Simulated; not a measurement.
**Gaps and decay in CdSe/CdS stacks**

How do the layer thicknesses change the gap of CdSe/CdS? The crystals are CdSe zinc blende(111) and CdS zinc blende(111), on a common net of side 4.384 Å (+0.0 % and +4.4 % against typed lattice constants near PBE's). Layer spacings come from each crystal relaxed along the normal on that net, and the joins take bond lengths estimated from both crystals. The stacks are then relaxed. The first steps treat the bulk crystals alone. r2SCAN has lattice constants of its own, so the true strain differs.

Method: r2SCAN DFT, plane waves, PAW files, in the first sound run; inputs show where later runs differ.

### Step 1. Starting point

Symmetry: F-43m, No. 216, cubic system. The conventional cell has a = 6.200 Å, b = 6.200 Å, c = 6.200 Å, α = 90.00°, β = 90.00°, γ = 90.00°. Nearest to Cd lie 4 Se at 2.68 Å. Nearest to Se lie 4 Cd at 2.68 Å. Farther neighbours and most contacts between anions are not listed.

### Step 2. Relaxing along the normal, strain 0, crystal CdSe zinc blende(111)

The crystal is held to the common net and relaxed along the normal.

input.yaml reads:

```yaml
crystal:
  lattice:
    - [4.384, 0.0, 0.0]
    - [-2.192, 3.7966553702, 0.0]
    - [0.0, 0.0, 10.7388213891]
  atoms:
    - { symbol: Cd, position: [0.0, 0.0, 0.0] }
    - { symbol: Se, position: [0.0, 0.0, 0.25] }
    - { symbol: Cd, position: [0.3333333333, 0.6666666667, 0.3333333333] }
    - { symbol: Se, position: [0.3333333333, 0.6666666667, 0.5833333333] }
    - { symbol: Cd, position: [0.6666666667, 0.3333333333, 0.6666666667] }
    - { symbol: Se, position: [0.6666666667, 0.3333333333, 0.9166666667] }
kpoints:
  mp_grid: { grid: [6, 6, 2] }
scf:
  occupations: { method: fixed }
  max_iter: 120
hamiltonian:
  xc: r2scan
output: {}
relax:
  f_tol: 0.01
  max_steps: 40
  cell: { fix: [a, b, angles] }
```

On the command line:

```sh
> dft run input.yaml --threads 4 --pin off --max-ram 10240MiB --backend cpu --events-out ev --progress --plain --runs-dir out
```

Numbers of over 12 decimals in the logs are rounded to 6 here.

The log of the run:

```text
Engine: dft, aarch64-unknown-linux-gnu
Pseudopotentials: kind: paw
Pseudopotential: Cd, paw, valence charge 20, recommended cutoff 500 eV (meta_gga), Cd.paw
Pseudopotential: Se, paw, valence charge 16, recommended cutoff 500 eV (meta_gga), Se.paw
Functional definition: r2SCAN
  parameter k0 = 0.174
  parameter k1 = 0.065
  parameter a1 = 4.9479
  exchange = r2scan_x(k0 = k0, k1 = k1, a1 = a1)
  correlation = r2scan_c
Crystal: 6 atoms, lattice volume = 178.743 Å³
Basis set: ecut = 500 eV, 4461 PW (Γ), exchange–correlation on 128×128×320 points (64 copies of the dense FFT grid, shifted against one another)
Bands: 65, of which v1, the nominal top of the filled ones, is band 54 counted from 1 (53 counted from 0)
Symmetry: 18 space group operations
Space group: R3m (ITA 160), of the structure as read, at distance tolerance 5.6e-5 Å
k-points: 14 of 72 (time reversal used)
Non-local potential: Cd, projectors of the file, l = 0: 3, l = 1: 2, l = 2: 2, l = 3: 1
Non-local potential: Se, projectors of the file, l = 0: 2, l = 1: 2, l = 2: 3, l = 3: 1
PAW form: soft (Blöchl's): semilocal exchange-correlation on the pseudo side does not see the compensation charge
PAW frozen core: Cd, regenerated for the run's functional (the file was generated under x = pbe(κ = 0.804, μ = 0.219515), c = pbe(β = 0.066725))
PAW frozen core: Se, regenerated for the run's functional (the file was generated under x = pbe(κ = 0.804, μ = 0.219515), c = pbe(β = 0.066725))
PAW one-centre angular grid: Cd, 590 points (default); XC on 160 Gauss nodes
PAW one-centre angular grid: Se, 590 points (default); XC on 160 Gauss nodes
Initial density: superposition of atomic densities (neutral atoms: chi_scale 0, normalization atom), corrected by the library's trained network
Initial wavefunctions: pseudopotential atomic-orbital guess
Functional: x = r2scan, c = r2scan; τ floored in thin density (d = 2e-4 eV/Å³)
SCF iter   1: F=—  HF=-41243.451332 eV  |F-HF|=—  |Δ(HF+E_count)|=         —  Δρ=5.11e-3  dr2=2.95e-2  dr2_τ=4.39e-2  ethr=1.77e-3  ⟨swp⟩=5.0  Hψ=2612  notcnv=0  defer=115
preconditioner: auto → Resta (q_TF=auto, 2.509 Å⁻¹)  ε∞=3.7  [insulator: Δε(μ)=0.975 eV  Ē_g=12.365 eV  n_scr=50 (ndim 8)  ℏωp=20.4 eV  f_vac=0.220  ε∞_Penn≈3.7]
SCF iter   2: F=—  HF=-41243.470495 eV  |F-HF|=—  |Δ(HF+E_count)|=   1.92e-2  Δρ=2.85e-3  dr2=7.83e-3  dr2_τ=1.47e-3  ethr=2.73e-5  ⟨swp⟩=2.4  Hψ=1653  notcnv=0  defer=121
SCF iter   3: F=—  HF=-41243.473678 eV  |F-HF|=—  |Δ(HF+E_count)|=   3.18e-3  Δρ=8.90e-4  dr2=1.22e-3  dr2_τ=9.01e-5  ethr=7.25e-6  ⟨swp⟩=2.4  Hψ=1083  notcnv=0  defer=106
automatic band count: iteration 3 solves 64 bands in place of 65: the levels show a gap, and the empty bands left out lie too high to hold charge; the band table lists the bands solved (type scf.n_extra_bands for more)
SCF iter   4: F=—  HF=-41243.474128 eV  |F-HF|=—  |Δ(HF+E_count)|=   4.50e-4  Δρ=1.89e-4  dr2=7.27e-5  dr2_τ=4.01e-6  ethr=1.13e-6  ⟨swp⟩=2.1  Hψ=1442  notcnv=0  defer=106
SCF iter   5: F=—  HF=-41243.474257 eV  |F-HF|=—  |Δ(HF+E_count)|=   1.29e-4  Δρ=6.65e-5  dr2=1.24e-5  dr2_τ=2.46e-7  ethr=6.73e-8  ⟨swp⟩=2.1  Hψ=1265  notcnv=0  defer=69
SCF iter   6: F=—  HF=-41243.474260 eV  |F-HF|=—  |Δ(HF+E_count)|=   2.92e-6  Δρ=1.96e-5  dr2=7.39e-7  dr2_τ=1.93e-8  ethr=1.15e-8  ⟨swp⟩=2.0  Hψ=1193  notcnv=0  defer=75
SCF iter   7: F=-41243.474261 eV  HF=-41243.474261 eV  |F-HF|=2.17e-8  |Δ(HF+E_count)|=   3.90e-7  Δρ=5.28e-6  dr2=4.40e-8  dr2_τ=1.92e-9  ethr=9.26e-11  ⟨swp⟩=4.0  Hψ=3220  notcnv=0
SCF 1 converged in 7 iterations: F = -41243.474261 eV  dr2 = 4.40e-8
  greatest PAW one-centre occupation: 1.001 electrons in one spin orbital (limit 2), on the Cd atom at site 4 (counted from 0), in its partial waves of l = 1
relax step   1: F+E_penalty+E_count = -41243.47426065 eV  Δ(F+E_penalty+E_count) = +0.000e0 eV  max|allowed force component| = 1.365e-3 eV/Å  Δτ_max = 0.0000 Å  P = -1.547 GPa  Ω = 178.743 Å³  fix = [a, b, alpha, beta, gamma]  reactions: a -1.538, b -1.538 GPa  (7 SCF iters, dr2 threshold 1.00e-7 eV, accepted)
Crystal: 6 atoms, lattice volume = 174.032 Å³
Basis set: ecut = 500 eV, 4401 PW (Γ), exchange–correlation on 128×128×320 points (64 copies of the dense FFT grid, shifted against one another)
Initial density: handed on by an earlier stage of this run
Initial wavefunctions: those handed on with the density
iter 1 solved again at ethr=8.49e-6 eV; its pass at ethr=3.10e-3 eV (dr2=9.17e-3 eV) is discarded
SCF iter   1: F=—  HF=-41243.296675 eV  |F-HF|=—  |Δ(HF+E_count)|=         —  Δρ=2.44e-3  dr2=9.47e-3  dr2_τ=2.16e-1  ethr=8.49e-6  ⟨swp⟩=1.4  Hψ=3330  notcnv=0  defer=105
automatic band count: iteration 1 solves 64 bands in place of 65: the levels show a gap, and the empty bands left out lie too high to hold charge; the band table lists the bands solved (type scf.n_extra_bands for more)
preconditioner: auto → Resta (q_TF=auto, 2.520 Å⁻¹)  ε∞=3.9  [insulator: Δε(μ)=0.897 eV  Ē_g=12.222 eV  n_scr=50 (ndim 8)  ℏωp=20.7 eV  f_vac=0.210  ε∞_Penn≈3.9]
SCF iter   2: F=—  HF=-41243.491057 eV  |F-HF|=—  |Δ(HF+E_count)|=   1.94e-1  Δρ=1.23e-3  dr2=1.87e-3  dr2_τ=1.95e-4  ethr=8.49e-6  ⟨swp⟩=3.1  Hψ=1726  notcnv=0  defer=106
SCF iter   3: F=—  HF=-41243.491072 eV  |F-HF|=—  |Δ(HF+E_count)|=   1.54e-5  Δρ=6.13e-4  dr2=5.28e-4  dr2_τ=3.76e-5  ethr=1.73e-6  ⟨swp⟩=3.0  Hψ=1622  notcnv=0  defer=106
SCF iter   4: F=—  HF=-41243.491275 eV  |F-HF|=—  |Δ(HF+E_count)|=   2.02e-4  Δρ=1.44e-4  dr2=6.27e-5  dr2_τ=2.32e-6  ethr=4.89e-7  ⟨swp⟩=2.0  Hψ=1252  notcnv=0  defer=106
SCF iter   5: F=—  HF=-41243.491281 eV  |F-HF|=—  |Δ(HF+E_count)|=   6.35e-6  Δρ=5.39e-5  dr2=7.24e-6  dr2_τ=2.57e-7  ethr=5.81e-8  ⟨swp⟩=2.0  Hψ=1420  notcnv=0  defer=106
SCF iter   6: F=—  HF=-41243.491283 eV  |F-HF|=—  |Δ(HF+E_count)|=   2.14e-6  Δρ=1.90e-5  dr2=6.84e-7  dr2_τ=2.26e-8  ethr=6.70e-9  ⟨swp⟩=2.0  Hψ=1420  notcnv=0  defer=106
SCF iter   7: F=-41243.491284 eV  HF=-41243.491284 eV  |F-HF|=2.24e-8  |Δ(HF+E_count)|=   3.13e-7  Δρ=9.55e-6  dr2=1.02e-7  dr2_τ=5.68e-9  ethr=5.56e-10  ⟨swp⟩=4.0  Hψ=2811  notcnv=0
SCF 2 converged in 7 iterations: F = -41243.491284 eV  dr2 = 1.02e-7
relax step   2: F+E_penalty+E_count = -41243.49128352 eV  Δ(F+E_penalty+E_count) = -1.702e-2 eV  max|allowed force component| = 2.599e-2 eV/Å  Δτ_max = 0.0174 Å  P = -0.291 GPa  Ω = 174.032 Å³  energy of the carried Pulay correction = +1.086e-3 eV  fix = [a, b, alpha, beta, gamma]  reactions: a -0.733, b -0.733 GPa  (7 SCF iters, dr2 threshold 6.00e-7 eV, accepted)
Crystal: 6 atoms, lattice volume = 175.160 Å³
iter 1 solved again at ethr=4.19e-7 eV; its pass at ethr=3.10e-3 eV (dr2=4.53e-4 eV) is discarded
SCF iter   1: F=—  HF=-41243.485060 eV  |F-HF|=—  |Δ(HF+E_count)|=         —  Δρ=5.06e-4  dr2=4.52e-4  dr2_τ=8.26e-3  ethr=4.19e-7  ⟨swp⟩=2.2  Hψ=3377  notcnv=0  defer=105
automatic band count: iteration 1 solves 64 bands in place of 65: the levels show a gap, and the empty bands left out lie too high to hold charge; the band table lists the bands solved (type scf.n_extra_bands for more)
preconditioner: auto → Resta (q_TF=auto, 2.517 Å⁻¹)  ε∞=3.9  [insulator: Δε(μ)=0.966 eV  Ē_g=12.167 eV  n_scr=50 (ndim 8)  ℏωp=20.6 eV  f_vac=0.215  ε∞_Penn≈3.9]
SCF iter   2: F=—  HF=-41243.492845 eV  |F-HF|=—  |Δ(HF+E_count)|=   7.79e-3  Δρ=2.37e-4  dr2=9.06e-5  dr2_τ=8.68e-6  ethr=4.18e-7  ⟨swp⟩=2.7  Hψ=1682  notcnv=0  defer=106
SCF iter   3: F=—  HF=-41243.492835 eV  |F-HF|=—  |Δ(HF+E_count)|=   1.01e-5  Δρ=1.29e-4  dr2=2.82e-5  dr2_τ=1.61e-6  ethr=8.39e-8  ⟨swp⟩=2.5  Hψ=1388  notcnv=0  defer=106
SCF iter   4: F=—  HF=-41243.492838 eV  |F-HF|=—  |Δ(HF+E_count)|=   3.42e-6  Δρ=3.09e-5  dr2=2.90e-6  dr2_τ=1.29e-7  ethr=2.61e-8  ⟨swp⟩=2.0  Hψ=1210  notcnv=0  defer=106
SCF iter   5: F=-41243.492839 eV  HF=-41243.492839 eV  |F-HF|=7.86e-8  |Δ(HF+E_count)|=   3.56e-7  Δρ=1.15e-5  dr2=2.84e-7  dr2_τ=1.15e-8  ethr=5.56e-10  ⟨swp⟩=4.0  Hψ=3192  notcnv=0
SCF 3 converged in 5 iterations: F = -41243.492839 eV  dr2 = 2.84e-7
relax step   3: F+E_penalty+E_count = -41243.49283872 eV  Δ(F+E_penalty+E_count) = -1.555e-3 eV  max|allowed force component| = 1.502e-3 eV/Å  Δτ_max = 0.0025 Å  P = -0.611 GPa  Ω = 175.160 Å³  energy of the carried Pulay correction = +8.236e-4 eV  fix = [a, b, alpha, beta, gamma]  reactions: a -0.909, b -0.909 GPa  (5 SCF iters, dr2 threshold 6.00e-7 eV, accepted)
Initial wavefunctions: pseudopotential atomic-orbital guess (no wavefunctions were taken with the density)
iter 1 solved again at ethr=3.90e-8 eV; its pass at ethr=3.10e-3 eV (dr2=4.21e-5 eV) is discarded
SCF iter   1: F=—  HF=-41243.492019 eV  |F-HF|=—  |Δ(HF+E_count)|=         —  Δρ=3.29e-5  dr2=4.85e-7  dr2_τ=3.77e-6  ethr=3.90e-8  ⟨swp⟩=3.1  Hψ=4809  notcnv=0  defer=119
preconditioner: auto → Resta (q_TF=auto, 2.517 Å⁻¹)  ε∞=3.8  [insulator: Δε(μ)=0.955 eV  Ē_g=12.410 eV  n_scr=50 (ndim 8)  ℏωp=20.6 eV  f_vac=0.214  ε∞_Penn≈3.8]
SCF iter   2: F=—  HF=-41243.492105 eV  |F-HF|=—  |Δ(HF+E_count)|=   8.58e-5  Δρ=1.76e-5  dr2=1.82e-7  dr2_τ=8.20e-8  ethr=4.49e-10  ⟨swp⟩=2.0  Hψ=1346  notcnv=0  defer=101
SCF iter   3: F=—  HF=-41243.492105 eV  |F-HF|=—  |Δ(HF+E_count)|=   2.51e-7  Δρ=3.24e-6  dr2=2.09e-8  dr2_τ=1.67e-9  ethr=1.69e-10  ⟨swp⟩=2.1  Hψ=1202  notcnv=0  defer=101
SCF iter   4: F=—  HF=-41243.492105 eV  |F-HF|=—  |Δ(HF+E_count)|=   1.11e-8  Δρ=1.36e-6  dr2=3.09e-9  dr2_τ=2.75e-10  ethr=1.93e-11  ⟨swp⟩=2.0  Hψ=1419  notcnv=0  defer=101
SCF iter   5: F=—  HF=-41243.492105 eV  |F-HF|=—  |Δ(HF+E_count)|=   2.68e-9  Δρ=3.02e-7  dr2=7.36e-11  dr2_τ=3.28e-11  ethr=2.86e-12  ⟨swp⟩=2.0  Hψ=1209  notcnv=0  defer=101
SCF iter   6: F=-41243.492105 eV  HF=-41243.492105 eV  |F-HF|=1.46e-11  |Δ(HF+E_count)|=  8.73e-11  Δρ=7.90e-8  dr2=5.08e-12  dr2_τ=9.67e-13  ethr=1.00e-12  ⟨swp⟩=4.0  Hψ=3024  notcnv=0
SCF 4 converged in 6 iterations: F = -41243.492105 eV  dr2 = 5.08e-12
relax step   4: F+E_penalty+E_count = -41243.49210514 eV  Δ(F+E_penalty+E_count) = +7.336e-4 eV  max|allowed force component| = 1.385e-3 eV/Å  Δτ_max = 0.0000 Å  P = -0.615 GPa  Ω = 175.160 Å³  fix = [a, b, alpha, beta, gamma]  reactions: a -0.911, b -0.911 GPa  stress off target by 2.13e-2 GPa on what of the cell is left free  SCF on the basis re-selected at this cell (its energy is not comparable with the rows above)  (6 SCF iters)
basis re-selected at this cell: Δ(F+E_penalty+E_count) = +7.336e-4 eV, ΔP = -0.004 GPa vs the last step (what re-selecting the basis moved, of the pressure what is left beyond the Pulay correction that the steps carried, after the strain that the cell walked since its last selection, with what the two solves' SCF thresholds leave and, on support functions, any second-order correction that the steps lacked; it is no m [...]
SCF converged after 6 iterations
Free energy (F): -41243.492105 eV
Harris-Foulkes:  -41243.492105 eV  (|F-HF|=1.46e-11)
Internal energy: -41243.492105 eV  (E = F + TS)
E sigma→0 (E₀):  -41243.492105 eV
Fermi energy:    6.707139 eV
--- Per-component energies (eV) ---
  E_band       = -2831.157941
  E_kinetic    = 1871.520293
  E_local      = -19395.174240  (includes V_loc(G=0)·N_el)
  E_nonlocal   = -1681.833870
  E_hartree    = 9212.657498
  E_xc         = -799.145086
  E_vxc        = -1053.913683  (∫ρ·V_xc dr)
  E_paw        = -18094.476147  (= ΣΔE_a)
  E_vpaw       = -1064.629739  (= ΣTr[D̂ρ^β])
  E_aug_tail   = -0.000616  (compensation charges beyond the density's cutoff)
  E_vtau       = 67.558878  (kinetic-family band-sum trace: ∫τ·v_τ [+ j·A + Jᵃ·Aᵃ] dr)
  E_ewald      = -12350.051314
  E_core_change = -6.988623  (= ΣΔE_core)
  E_smearing   = -0.000000  (= −TS)
  E_closure    = 0.000000  (closes the sum)
  Σ components = -41243.492105   (vs F -41243.492105, Δ=0.00e0)
--- Forces (eV/Å), atoms counted from 1 ---
  atom   1  Cd     0.00000000     0.00000000    -0.00138387
  atom   2  Se     0.00000000    -0.00000000     0.00138552
  atom   3  Cd     0.00000000     0.00000000    -0.00138387
  atom   4  Se     0.00000000    -0.00000000     0.00138552
  atom   5  Cd     0.00000000     0.00000000    -0.00138387
  atom   6  Se     0.00000000    -0.00000000     0.00138552
  max |Σ_I F_I| component: 4.95e-6 eV/Å
--- Stress (GPa, compression-positive) ---
       -0.911128      -0.000000      -0.000000
       -0.000000      -0.911128      -0.000000
       -0.000000      -0.000000      -0.021283
  P = ⅓ Tr σ = -0.6145 GPa (-6.145 kbar)
--- Relaxed structure (3 steps of the walk, 3 accepted, 1 SCFs on fresh bases) ---
  F+E_penalty+E_count = -41243.49210514 eV   max|allowed force component| = 1.385e-3 eV/Å   (the final SCF, on the basis selected at the relaxed cell)
  cell:  # Å, volume = 175.1597 Å³
    - [4.384000, 0, 0]
    - [-2.192000, 3.796655, 0]
    - [0, 0, 10.523557]
  atoms:
    - { symbol: Cd, position: [-3.7543551187414196e-19, 0, -0.00138051] }
    - { symbol: Se, position: [3.754355118741421e-19, 0, 0.251381] }
    - { symbol: Cd, position: [0.333333, 0.666667, 0.331953] }
    - { symbol: Se, position: [0.333333, 0.666667, 0.584714] }
    - { symbol: Cd, position: [0.666667, 0.333333, 0.665286] }
    - { symbol: Se, position: [0.666667, 0.333333, 0.918047] }
```

Wall time 23 s (4 threads of Arm Neoverse V1, shared host); peak memory 0.86 GiB; 89 s of CPU time.

Step by step:

| step | energy less that of the first step (eV) | largest force component (eV/Å) | pressure (GPa) | volume (Å³) |
| --- | --- | --- | --- | --- |
| 1 | 0.0000 | 0.0014 | -1.55 | 178.74 |
| 2 | -0.0170 | 0.0260 | -0.29 | 174.03 |
| 3 | -0.0186 | 0.0015 | -0.61 | 175.16 |
| 4* | -0.0178 | 0.0014 | -0.61 | 175.16 |

Relaxation steps marked * repeat the geometry before them on a plane-wave basis chosen anew for their cell, so energy and pressure can jump there.

Forces are held to the 18 operations that the run works with; a distortion that breaks them can't arise in this run.

| cell as run | before | after | change |
| --- | --- | --- | --- |
| a (Å) | 4.384 | 4.384 | +0.0 % |
| b (Å) | 4.384 | 4.384 | +0.0 % |
| c (Å) | 10.739 | 10.524 | -2.0 % |
| volume (Å³/atom) | 29.79 | 29.19 | -2.0 % |

The atoms that moved most (Å, as changes of fractional coordinates times the final cell):

| atom | dx | dy | dz | length |
| --- | --- | --- | --- | --- |
| Cd1 | 0.000 | 0.000 | -0.015 | 0.015 |
| Se4 | 0.000 | 0.000 | 0.015 | 0.015 |
| Se6 | 0.000 | 0.000 | 0.015 | 0.015 |
| Cd3 | 0.000 | 0.000 | -0.015 | 0.015 |
| Cd5 | 0.000 | 0.000 | -0.015 | 0.015 |
| Se2 | 0.000 | 0.000 | 0.015 | 0.015 |

The relaxed structure:

```xyz
6
Lattice="4.3840 0.0000 0.0000 -2.1920 3.7967 0.0000 0.0000 0.0000 10.5236" Properties=species:S:1:pos:R:3 pbc="T T T"
Cd    0.0000    0.0000   -0.0145
Se    0.0000    0.0000    2.6454
Cd    0.0000    2.5311    3.4933
Se    0.0000    2.5311    6.1533
Cd    2.1920    1.2656    7.0012
Se    2.1920    1.2656    9.6611
```

Numbers from this step:

* free energy: -41243.4921 eV
* Fermi energy: 6.707 eV
* pressure: -0.6145 GPa

The relaxation ends with a largest force component of 0.0014 eV/Å.

### Step 3. The bulk crystal and its band edges, strain 0, crystal CdSe zinc blende(111)

The band edges of this cell are searched, off the mesh as well.

input.yaml reads:

```yaml
crystal:
  lattice:
    - [4.384, 0.0, 0.0]
    - [-2.192, 3.7966553702, 0.0]
    - [0.0, 0.0, 10.5235565997]
  atoms:
    - { symbol: Cd, position: [0.0, 0.0, -0.0013805084] }
    - { symbol: Se, position: [0.0, 0.0, 0.2513805084] }
    - { symbol: Cd, position: [0.3333333333, 0.6666666667, 0.331952825] }
    - { symbol: Se, position: [0.3333333333, 0.6666666667, 0.5847138417] }
    - { symbol: Cd, position: [0.6666666667, 0.3333333333, 0.6652861583] }
    - { symbol: Se, position: [0.6666666667, 0.3333333333, 0.918047175] }
kpoints:
  mp_grid: { grid: [6, 6, 4] }
  band_path: { path: [VBM, CBM], npoints: 24 }
scf:
  occupations: { method: fixed }
  max_iter: 120
hamiltonian:
  xc: r2scan
output:
  eigenvalues: true
checkpoint:
  write: CdSe.run
  compress: false
  write_wavefunctions: false
```

The log of the run:

```text
[...]
Crystal: 6 atoms, lattice volume = 175.160 Å³
Basis set: ecut = 500 eV, 4401 PW (Γ), exchange–correlation on 128×128×320 points (64 copies of the dense FFT grid, shifted against one another)
Bands: 65, of which v1, the nominal top of the filled ones, is band 54 counted from 1 (53 counted from 0)
Symmetry: 18 space group operations
[...]
k-points: 24 of 144 (time reversal used)
[...]
SCF iter   1: F=—  HF=-41243.469723 eV  |F-HF|=—  |Δ(HF+E_count)|=         —  Δρ=5.15e-3  dr2=2.89e-2  dr2_τ=4.45e-2  ethr=1.77e-3  ⟨swp⟩=4.9  Hψ=4626  notcnv=0  defer=204
[...]
SCF iter   7: F=-41243.494288 eV  HF=-41243.494288 eV  |F-HF|=2.42e-8  |Δ(HF+E_count)|=   3.53e-7  Δρ=5.18e-6  dr2=4.19e-8  dr2_τ=1.76e-9  ethr=9.26e-11  ⟨swp⟩=9.0  Hψ=5856  notcnv=0
SCF 1 converged in 7 iterations: F = -41243.494288 eV  dr2 = 4.19e-8
[...]
NSCF: frozen V_eff on 34 k-points
[...]
SCF converged after 7 iterations
Free energy (F): -41243.494288 eV
[...]
Internal energy: -41243.494288 eV  (E = F + TS)
E sigma→0 (E₀):  -41243.494288 eV
Fermi energy:    6.706206 eV
[...]
--- Band table (eV; the first three rows and the last of 24) ---
  k-point 0: bands = [... 50 lower, 6.0635, 6.6252, 6.6252, 6.7062, 7.6614, 9.3816, 9.3816, 13.0661, ... 7 higher]
  k-point 1: bands = [... 50 lower, 6.2369, 6.2369, 6.5692, 6.5692, 8.2038, 9.2748, 9.3656, 13.0564, ... 7 higher]
  k-point 2: bands = [... 50 lower, 6.4229, 6.4229, 6.4229, 6.4229, 8.8784, 8.8784, 9.3486, 12.8811, ... 7 higher]
  k-point 23: bands = [... 50 lower, 4.4460, 5.2289, 5.2289, 5.2289, 11.5188, 11.5188, 11.5188, 12.3554, ... 7 higher]
```

The job ended after 42 s (4 threads; peak memory 0.88 GiB).

Reading the cycles: dr2 is the Hartree energy of the density residual (eV), the measure of convergence; HF is the Harris–Foulkes estimate of the energy, which meets the free energy F at convergence.

This step gave:

```yaml
free_energy: -41243.4943 eV
fermi_energy: 6.706 eV
gap_on_the_k_mesh: 0.9552 eV
gap_on_path: 0.9552 eV, by band count; negative where bands overlap
edge_places_on_path: 0, 0 1/A along the path
```

Levels at VBM (eV): -7.78, -7.78, -7.77, -7.77, -7.77, -7.77, -7.74, -7.74, -3.36, -3.36, -0.64, -0.64, -0.64, -0.64, -0.08, -0.08, 0.00, 0.96, 2.68, 2.68, 6.36, 6.36, 6.59, 6.87, 6.87, 6.87, 6.87, 6.91.

The searched edges give 0.955 eV, as on the mesh.

(Part 1 of 5 ends here.)

[Logs are printed without paths, hosts, clocks, repeated set-up lines and the standing remarks that a program may print on its own settings, such as how far it seeks lower states.]

[Hosts, paths, dates, database ids (printed as entryN), source tags and the programs' standing remarks are cut or masked in the printed files.]
